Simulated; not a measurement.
# alpha-Al2Se3 ferroelectric layer monolayer: dipole of the cell against applied field, fitted and tested on a withheld row

System: alpha-Al2Se3 ferroelectric layer monolayer, 3 Se and 2 Al in the cell. Cell as run: a = 3.742, b = 3.742, c = 24.255 Å, angles 90.0, 90.0, 120.0°, 5 atoms. From the study “Alpha-Al2Se3 ferroelectric layer monolayer in a perpendicular field”.

Method: plane-wave DFT, PBE-D3(BJ), built-in PAW; response to a field along the normal, atoms held. The program's warnings: xc potential rough in thin density. Semilocal functionals give gaps that are too small, and excitons are not included. The field series itself is without spin-orbit coupling.

Computed values, one withheld:

```csv
applied field (V/Å),dipole of the cell (e·Å)
-0.3,-0.2808
-0.1,-0.1737
0,?
0.1,-0.0665
0.5,0.1488
```

Choose a law, fit it, and give the withheld dipole of the cell (applied field = 0 V/Å).

**Law.** In a weak field the induced dipole is proportional to the field, so the points should lie on a straight line whose intercept is the permanent dipole. In symbols, p = c0 + c1 F, with dipole of the cell in e·Å.

**Fit.** Least squares on 4 rows: the means are 0.05 for F and -0.09305 for the value; the sums about the means are Sxx = 0.35 and Sxy = 0.18797. So c1 = Sxy/Sxx = 0.537057 and c0 = -0.09305 − c1 × 0.05 = -0.119903.

```
applied field (V/Å)  computed       fit  computed − fit
               -0.3   -0.2808  -0.28102         0.00022
               -0.1   -0.1737  -0.17361        -0.00009
                0.1   -0.0665  -0.06620        -0.00030
                0.5    0.1488   0.14863         0.00017
```

The slope, 0.537 e Å²/V, is the response of the cell; times 14.40 eV Å it is a polarisability volume α of 7.73 Å³. Over the cell's area of 12.13 Å², 4πα/A = 8.01 Å, which in a slab model is d (1 − 1/ε).

**Prediction.** At applied field = 0 V/Å the law predicts -0.11990 e·Å. The computed value is -0.1202 e·Å, 0.00030 below the prediction (0.2 % of it). The row lies between fitted rows, so this is an interpolation. The miss is 1.4 times the rms residual of the fit, 0.00021.

Measured cost of this study's runs, whether or not they are used above (PBE-D3(BJ), Al2Se3, 5 atoms, k-mesh 12×12×1, cutoff 420 eV), all on 4 threads of Intel Xeon Platinum 8488C (Sapphire Rapids), shared host:

| run | runs | wall time |
| --- | --- | --- |
| SCF, bands and DOS | 2 | 16 to 17 s each |
| SCF and bands | 3 | 7.1 to 8 s each |

[Logs are printed without paths, hosts, clocks, repeated set-up lines and the standing remarks that a program may print on its own settings, such as how far it seeks lower states.]

[Hosts, paths, dates, database ids (printed as entryN), source tags and the programs' standing remarks are cut or masked in the printed files.]

[Maps of the electrostatic potential energy from the program leave out the sawtooth potential of an applied field or a dipole correction, so their vacuum need not be flat; planar profiles and work functions include it.]
